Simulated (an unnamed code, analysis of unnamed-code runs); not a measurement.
# BN (P6_3/mmc): the host for defect calculations, part 2 of 4

Aim: the runs on the perfect crystal BN (P6_3/mmc) that a defect calculation needs first.

unnamed code; plane-wave PAW DFT, PBEsol; single point of the host's primitive cell on a dense mesh (the session's first sound run).

So far: The structure; Primitive cell on a dense mesh.

### Step 3. Self-consistent run

This step: plane-wave PAW DFT, PBEsol; single point of the defect-free supercell, a test of its k-points (unnamed code).

System of this step: BN (P6_3/mmc). The cell holds 216 atoms: 108 B and 108 N. Cell: a = 13.011 Å, b = 13.011 Å, c = 13.322 Å, α = 90.0°, β = 90.0°, γ = 120.0°.

pristine.sampling/input.yaml

```yaml
crystal:
  lattice:
    - [11.268, 6.505584, 0.0]
    - [-11.268, 6.505584, 0.0]
    - [0.0, 0.0, 13.322]
  atoms:
    - { symbol: B, position: [0.0, 0.2222222222, 0.125] }
    - { symbol: B, position: [0.1111111111, 0.1111111111, 0.125] }
    - { symbol: B, position: [0.2222222222, 0.0, 0.125] }
    - { symbol: B, position: [0.0, 0.1111111111, 0.375] }
    - { symbol: B, position: [0.1111111111, 0.0, 0.375] }
    - { symbol: B, position: [0.2222222222, 0.2222222222, 0.375] }
    - { symbol: "N", position: [0.0, 0.1111111111, 0.125] }
    - { symbol: "N", position: [0.1111111111, 0.0, 0.125] }
    - { symbol: "N", position: [0.2222222222, 0.2222222222, 0.125] }
    - { symbol: "N", position: [0.0, 0.2222222222, 0.375] }
    - { symbol: "N", position: [0.1111111111, 0.1111111111, 0.375] }
    - { symbol: "N", position: [0.2222222222, 0.0, 0.375] }
    - { symbol: B, position: [0.0, 0.2222222222, 0.625] }
    - { symbol: B, position: [0.1111111111, 0.1111111111, 0.625] }
    - { symbol: B, position: [0.2222222222, 0.0, 0.625] }
    - { symbol: B, position: [0.0, 0.1111111111, 0.875] }
    - { symbol: B, position: [0.1111111111, 0.0, 0.875] }
    - { symbol: B, position: [0.2222222222, 0.2222222222, 0.875] }
    - { symbol: "N", position: [0.0, 0.1111111111, 0.625] }
    - { symbol: "N", position: [0.1111111111, 0.0, 0.625] }
    - { symbol: "N", position: [0.2222222222, 0.2222222222, 0.625] }
    - { symbol: "N", position: [0.0, 0.2222222222, 0.875] }
    - { symbol: "N", position: [0.1111111111, 0.1111111111, 0.875] }
    - { symbol: "N", position: [0.2222222222, 0.0, 0.875] }
    - { symbol: B, position: [0.0, 0.5555555556, 0.125] }
    - { symbol: B, position: [0.1111111111, 0.4444444444, 0.125] }
    - { symbol: B, position: [0.2222222222, 0.3333333333, 0.125] }
    - { symbol: B, position: [0.0, 0.4444444444, 0.375] }
    - { symbol: B, position: [0.1111111111, 0.3333333333, 0.375] }
    - { symbol: B, position: [0.2222222222, 0.5555555556, 0.375] }
    - { symbol: "N", position: [0.0, 0.4444444444, 0.125] }
    - { symbol: "N", position: [0.1111111111, 0.3333333333, 0.125] }
    - { symbol: "N", position: [0.2222222222, 0.5555555556, 0.125] }
    - { symbol: "N", position: [0.0, 0.5555555556, 0.375] }
    - { symbol: "N", position: [0.1111111111, 0.4444444444, 0.375] }
    - { symbol: "N", position: [0.2222222222, 0.3333333333, 0.375] }
    - { symbol: B, position: [0.0, 0.5555555556, 0.625] }
    - { symbol: B, position: [0.1111111111, 0.4444444444, 0.625] }
    - { symbol: B, position: [0.2222222222, 0.3333333333, 0.625] }
    - { symbol: B, position: [0.0, 0.4444444444, 0.875] }
    - { symbol: B, position: [0.1111111111, 0.3333333333, 0.875] }
    - { symbol: B, position: [0.2222222222, 0.5555555556, 0.875] }
    - { symbol: "N", position: [0.0, 0.4444444444, 0.625] }
    - { symbol: "N", position: [0.1111111111, 0.3333333333, 0.625] }
    - { symbol: "N", position: [0.2222222222, 0.5555555556, 0.625] }
    - { symbol: "N", position: [0.0, 0.5555555556, 0.875] }
    - { symbol: "N", position: [0.1111111111, 0.4444444444, 0.875] }
    - { symbol: "N", position: [0.2222222222, 0.3333333333, 0.875] }
    - { symbol: B, position: [0.0, 0.8888888889, 0.125] }
    - { symbol: B, position: [0.1111111111, 0.7777777778, 0.125] }
    - { symbol: B, position: [0.2222222222, 0.6666666667, 0.125] }
    - { symbol: B, position: [0.0, 0.7777777778, 0.375] }
    - { symbol: B, position: [0.1111111111, 0.6666666667, 0.375] }
    - { symbol: B, position: [0.2222222222, 0.8888888889, 0.375] }
    - { symbol: "N", position: [0.0, 0.7777777778, 0.125] }
    - { symbol: "N", position: [0.1111111111, 0.6666666667, 0.125] }
    - { symbol: "N", position: [0.2222222222, 0.8888888889, 0.125] }
    - { symbol: "N", position: [0.0, 0.8888888889, 0.375] }
    - { symbol: "N", position: [0.1111111111, 0.7777777778, 0.375] }
    - { symbol: "N", position: [0.2222222222, 0.6666666667, 0.375] }
    - { symbol: B, position: [0.0, 0.8888888889, 0.625] }
    - { symbol: B, position: [0.1111111111, 0.7777777778, 0.625] }
    - { symbol: B, position: [0.2222222222, 0.6666666667, 0.625] }
    - { symbol: B, position: [0.0, 0.7777777778, 0.875] }
    - { symbol: B, position: [0.1111111111, 0.6666666667, 0.875] }
    - { symbol: B, position: [0.2222222222, 0.8888888889, 0.875] }
    - { symbol: "N", position: [0.0, 0.7777777778, 0.625] }
    - { symbol: "N", position: [0.1111111111, 0.6666666667, 0.625] }
    - { symbol: "N", position: [0.2222222222, 0.8888888889, 0.625] }
    - { symbol: "N", position: [0.0, 0.8888888889, 0.875] }
    - { symbol: "N", position: [0.1111111111, 0.7777777778, 0.875] }
    - { symbol: "N", position: [0.2222222222, 0.6666666667, 0.875] }
    - { symbol: B, position: [0.3333333333, 0.2222222222, 0.125] }
    - { symbol: B, position: [0.4444444444, 0.1111111111, 0.125] }
    - { symbol: B, position: [0.5555555556, 0.0, 0.125] }
    - { symbol: B, position: [0.3333333333, 0.1111111111, 0.375] }
    - { symbol: B, position: [0.4444444444, 0.0, 0.375] }
    - { symbol: B, position: [0.5555555556, 0.2222222222, 0.375] }
    - { symbol: "N", position: [0.3333333333, 0.1111111111, 0.125] }
    - { symbol: "N", position: [0.4444444444, 0.0, 0.125] }
    - { symbol: "N", position: [0.5555555556, 0.2222222222, 0.125] }
    - { symbol: "N", position: [0.3333333333, 0.2222222222, 0.375] }
    - { symbol: "N", position: [0.4444444444, 0.1111111111, 0.375] }
    - { symbol: "N", position: [0.5555555556, 0.0, 0.375] }
    - { symbol: B, position: [0.3333333333, 0.2222222222, 0.625] }
    - { symbol: B, position: [0.4444444444, 0.1111111111, 0.625] }
    - { symbol: B, position: [0.5555555556, 0.0, 0.625] }
    - { symbol: B, position: [0.3333333333, 0.1111111111, 0.875] }
    - { symbol: B, position: [0.4444444444, 0.0, 0.875] }
    - { symbol: B, position: [0.5555555556, 0.2222222222, 0.875] }
    - { symbol: "N", position: [0.3333333333, 0.1111111111, 0.625] }
    - { symbol: "N", position: [0.4444444444, 0.0, 0.625] }
    - { symbol: "N", position: [0.5555555556, 0.2222222222, 0.625] }
    - { symbol: "N", position: [0.3333333333, 0.2222222222, 0.875] }
    - { symbol: "N", position: [0.4444444444, 0.1111111111, 0.875] }
    - { symbol: "N", position: [0.5555555556, 0.0, 0.875] }
    - { symbol: B, position: [0.3333333333, 0.5555555556, 0.125] }
    - { symbol: B, position: [0.4444444444, 0.4444444444, 0.125] }
    - { symbol: B, position: [0.5555555556, 0.3333333333, 0.125] }
    - { symbol: B, position: [0.3333333333, 0.4444444444, 0.375] }
    - { symbol: B, position: [0.4444444444, 0.3333333333, 0.375] }
    - { symbol: B, position: [0.5555555556, 0.5555555556, 0.375] }
    - { symbol: "N", position: [0.3333333333, 0.4444444444, 0.125] }
    - { symbol: "N", position: [0.4444444444, 0.3333333333, 0.125] }
    - { symbol: "N", position: [0.5555555556, 0.5555555556, 0.125] }
    - { symbol: "N", position: [0.3333333333, 0.5555555556, 0.375] }
    - { symbol: "N", position: [0.4444444444, 0.4444444444, 0.375] }
    - { symbol: "N", position: [0.5555555556, 0.3333333333, 0.375] }
    - { symbol: B, position: [0.3333333333, 0.5555555556, 0.625] }
    - { symbol: B, position: [0.4444444444, 0.4444444444, 0.625] }
    - { symbol: B, position: [0.5555555556, 0.3333333333, 0.625] }
    - { symbol: B, position: [0.3333333333, 0.4444444444, 0.875] }
    - { symbol: B, position: [0.4444444444, 0.3333333333, 0.875] }
    - { symbol: B, position: [0.5555555556, 0.5555555556, 0.875] }
    - { symbol: "N", position: [0.3333333333, 0.4444444444, 0.625] }
    - { symbol: "N", position: [0.4444444444, 0.3333333333, 0.625] }
    - { symbol: "N", position: [0.5555555556, 0.5555555556, 0.625] }
    - { symbol: "N", position: [0.3333333333, 0.5555555556, 0.875] }
    - { symbol: "N", position: [0.4444444444, 0.4444444444, 0.875] }
    - { symbol: "N", position: [0.5555555556, 0.3333333333, 0.875] }
    - { symbol: B, position: [0.3333333333, 0.8888888889, 0.125] }
    - { symbol: B, position: [0.4444444444, 0.7777777778, 0.125] }
    - { symbol: B, position: [0.5555555556, 0.6666666667, 0.125] }
    - { symbol: B, position: [0.3333333333, 0.7777777778, 0.375] }
    - { symbol: B, position: [0.4444444444, 0.6666666667, 0.375] }
    - { symbol: B, position: [0.5555555556, 0.8888888889, 0.375] }
    - { symbol: "N", position: [0.3333333333, 0.7777777778, 0.125] }
    - { symbol: "N", position: [0.4444444444, 0.6666666667, 0.125] }
    - { symbol: "N", position: [0.5555555556, 0.8888888889, 0.125] }
    - { symbol: "N", position: [0.3333333333, 0.8888888889, 0.375] }
    - { symbol: "N", position: [0.4444444444, 0.7777777778, 0.375] }
    - { symbol: "N", position: [0.5555555556, 0.6666666667, 0.375] }
    - { symbol: B, position: [0.3333333333, 0.8888888889, 0.625] }
    - { symbol: B, position: [0.4444444444, 0.7777777778, 0.625] }
    - { symbol: B, position: [0.5555555556, 0.6666666667, 0.625] }
    - { symbol: B, position: [0.3333333333, 0.7777777778, 0.875] }
    - { symbol: B, position: [0.4444444444, 0.6666666667, 0.875] }
    - { symbol: B, position: [0.5555555556, 0.8888888889, 0.875] }
    - { symbol: "N", position: [0.3333333333, 0.7777777778, 0.625] }
    - { symbol: "N", position: [0.4444444444, 0.6666666667, 0.625] }
    - { symbol: "N", position: [0.5555555556, 0.8888888889, 0.625] }
    - { symbol: "N", position: [0.3333333333, 0.8888888889, 0.875] }
    - { symbol: "N", position: [0.4444444444, 0.7777777778, 0.875] }
    - { symbol: "N", position: [0.5555555556, 0.6666666667, 0.875] }
    - { symbol: B, position: [0.6666666667, 0.2222222222, 0.125] }
    - { symbol: B, position: [0.7777777778, 0.1111111111, 0.125] }
    - { symbol: B, position: [0.8888888889, 0.0, 0.125] }
    - { symbol: B, position: [0.6666666667, 0.1111111111, 0.375] }
    - { symbol: B, position: [0.7777777778, 0.0, 0.375] }
    - { symbol: B, position: [0.8888888889, 0.2222222222, 0.375] }
    - { symbol: "N", position: [0.6666666667, 0.1111111111, 0.125] }
    - { symbol: "N", position: [0.7777777778, 0.0, 0.125] }
    - { symbol: "N", position: [0.8888888889, 0.2222222222, 0.125] }
    - { symbol: "N", position: [0.6666666667, 0.2222222222, 0.375] }
    - { symbol: "N", position: [0.7777777778, 0.1111111111, 0.375] }
    - { symbol: "N", position: [0.8888888889, 0.0, 0.375] }
    - { symbol: B, position: [0.6666666667, 0.2222222222, 0.625] }
    - { symbol: B, position: [0.7777777778, 0.1111111111, 0.625] }
    - { symbol: B, position: [0.8888888889, 0.0, 0.625] }
    - { symbol: B, position: [0.6666666667, 0.1111111111, 0.875] }
    - { symbol: B, position: [0.7777777778, 0.0, 0.875] }
    - { symbol: B, position: [0.8888888889, 0.2222222222, 0.875] }
    - { symbol: "N", position: [0.6666666667, 0.1111111111, 0.625] }
    - { symbol: "N", position: [0.7777777778, 0.0, 0.625] }
    - { symbol: "N", position: [0.8888888889, 0.2222222222, 0.625] }
    - { symbol: "N", position: [0.6666666667, 0.2222222222, 0.875] }
    - { symbol: "N", position: [0.7777777778, 0.1111111111, 0.875] }
    - { symbol: "N", position: [0.8888888889, 0.0, 0.875] }
    - { symbol: B, position: [0.6666666667, 0.5555555556, 0.125] }
    - { symbol: B, position: [0.7777777778, 0.4444444444, 0.125] }
    - { symbol: B, position: [0.8888888889, 0.3333333333, 0.125] }
    - { symbol: B, position: [0.6666666667, 0.4444444444, 0.375] }
    - { symbol: B, position: [0.7777777778, 0.3333333333, 0.375] }
    - { symbol: B, position: [0.8888888889, 0.5555555556, 0.375] }
    - { symbol: "N", position: [0.6666666667, 0.4444444444, 0.125] }
    - { symbol: "N", position: [0.7777777778, 0.3333333333, 0.125] }
    - { symbol: "N", position: [0.8888888889, 0.5555555556, 0.125] }
    - { symbol: "N", position: [0.6666666667, 0.5555555556, 0.375] }
    - { symbol: "N", position: [0.7777777778, 0.4444444444, 0.375] }
    - { symbol: "N", position: [0.8888888889, 0.3333333333, 0.375] }
    - { symbol: B, position: [0.6666666667, 0.5555555556, 0.625] }
    - { symbol: B, position: [0.7777777778, 0.4444444444, 0.625] }
    - { symbol: B, position: [0.8888888889, 0.3333333333, 0.625] }
    - { symbol: B, position: [0.6666666667, 0.4444444444, 0.875] }
    - { symbol: B, position: [0.7777777778, 0.3333333333, 0.875] }
    - { symbol: B, position: [0.8888888889, 0.5555555556, 0.875] }
    - { symbol: "N", position: [0.6666666667, 0.4444444444, 0.625] }
    - { symbol: "N", position: [0.7777777778, 0.3333333333, 0.625] }
    - { symbol: "N", position: [0.8888888889, 0.5555555556, 0.625] }
    - { symbol: "N", position: [0.6666666667, 0.5555555556, 0.875] }
    - { symbol: "N", position: [0.7777777778, 0.4444444444, 0.875] }
    - { symbol: "N", position: [0.8888888889, 0.3333333333, 0.875] }
    - { symbol: B, position: [0.6666666667, 0.8888888889, 0.125] }
    - { symbol: B, position: [0.7777777778, 0.7777777778, 0.125] }
    - { symbol: B, position: [0.8888888889, 0.6666666667, 0.125] }
    - { symbol: B, position: [0.6666666667, 0.7777777778, 0.375] }
    - { symbol: B, position: [0.7777777778, 0.6666666667, 0.375] }
    - { symbol: B, position: [0.8888888889, 0.8888888889, 0.375] }
    - { symbol: "N", position: [0.6666666667, 0.7777777778, 0.125] }
    - { symbol: "N", position: [0.7777777778, 0.6666666667, 0.125] }
    - { symbol: "N", position: [0.8888888889, 0.8888888889, 0.125] }
    - { symbol: "N", position: [0.6666666667, 0.8888888889, 0.375] }
    - { symbol: "N", position: [0.7777777778, 0.7777777778, 0.375] }
    - { symbol: "N", position: [0.8888888889, 0.6666666667, 0.375] }
    - { symbol: B, position: [0.6666666667, 0.8888888889, 0.625] }
    - { symbol: B, position: [0.7777777778, 0.7777777778, 0.625] }
    - { symbol: B, position: [0.8888888889, 0.6666666667, 0.625] }
    - { symbol: B, position: [0.6666666667, 0.7777777778, 0.875] }
    - { symbol: B, position: [0.7777777778, 0.6666666667, 0.875] }
    - { symbol: B, position: [0.8888888889, 0.8888888889, 0.875] }
    - { symbol: "N", position: [0.6666666667, 0.7777777778, 0.625] }
    - { symbol: "N", position: [0.7777777778, 0.6666666667, 0.625] }
    - { symbol: "N", position: [0.8888888889, 0.8888888889, 0.625] }
    - { symbol: "N", position: [0.6666666667, 0.8888888889, 0.875] }
    - { symbol: "N", position: [0.7777777778, 0.7777777778, 0.875] }
    - { symbol: "N", position: [0.8888888889, 0.6666666667, 0.875] }
basis:
  ecutwfc: 420
  xc_grid: 2
hamiltonian:
  xc: pbesol
kpoints:
  mp_grid: { grid: [1, 1, 1] }
scf:
  occupations: { method: fermi_dirac, width: 0.01 }
  max_iter: 80
```

The run is started by

```bash
$ dft run input.yaml --threads 4 --pin off --max-ram 18841MiB --backend cpu --events-out ev --progress --plain --runs-dir out
```

Numbers of over 12 decimals in the logs are rounded to 6 here.

What it wrote:

```text
[...]
Crystal: 216 atoms, lattice volume = 1953.136 Å³
Basis set: ecut = 420 eV, 38193 PW (Γ), exchange–correlation on 180×180×180 points (8 copies of the dense FFT grid, shifted against one another)
Bands: 648, of which v1, the nominal top of the filled ones, is band 432 counted from 1 (431 counted from 0)
Symmetry: 1296 space group operations
[...]
k-points: 1
[...]
SCF iter   1: F=—  HF=-57647.345392 eV  |F-HF|=—  |Δ(HF+E_count)|=         —  Δρ=7.91e-3  dr2=1.12e0  ethr=1.77e-3  ⟨swp⟩=7.0  Hψ=2862  notcnv=0  defer=57
[...]
SCF iter   3: F=—  HF=-57647.064752 eV  |F-HF|=—  |Δ(HF+E_count)|=   2.01e-3  Δρ=8.77e-4  dr2=1.84e-2  ethr=8.33e-6  ⟨swp⟩=3.0  Hψ=880  notcnv=0  defer=58
automatic band count: iteration 3 solves 500 bands in place of 648: the levels show a gap, and the empty bands left out lie too high to hold charge; the band table lists the bands solved (type scf.n_extra_bands for more)
SCF iter   4: F=—  HF=-57647.066453 eV  |F-HF|=—  |Δ(HF+E_count)|=   1.70e-3  Δρ=1.26e-4  dr2=3.65e-4  ethr=2.13e-6  ⟨swp⟩=3.0  Hψ=884  notcnv=0  defer=58
[...]
SCF iter   6: F=-57647.067213 eV  HF=-57647.067213 eV  |F-HF|=1.39e-7  |Δ(HF+E_count)|=   1.46e-5  Δρ=2.56e-6  dr2=8.17e-8  ethr=1.16e-10  ⟨swp⟩=3.0  Hψ=1222  notcnv=0
SCF 1 converged in 6 iterations: F = -57647.067213 eV  dr2 = 8.17e-8
[...]
SCF converged after 6 iterations
Free energy (F): -57647.067213 eV
[...]
Internal energy: -57647.067213 eV  (E = F + TS)
E sigma→0 (E₀):  -57647.067213 eV
Fermi energy:    6.782666 eV
[...]
```

Elapsed: 23 s, on 4 threads of Arm Neoverse V2, shared host; peak memory 3 GiB; 88 s of CPU time.

This step gave:

- energy over dense mesh: 0.004007 eV/atom

[end of part 2 of 4]

[Logs are printed without paths, hosts, clocks, repeated set-up lines and the standing remarks that a program may print on its own settings, such as how far it seeks lower states.]

[Hosts, paths, dates, database ids (printed as entryN), source tags and the programs' standing remarks are cut or masked in the printed files.]

[Runs of the host that timed out are not shown.]

[For some hosts the program warned that the k-mesh of the response run may be too coarse for force constants and the static dielectric constant; such warnings are not always shown.]
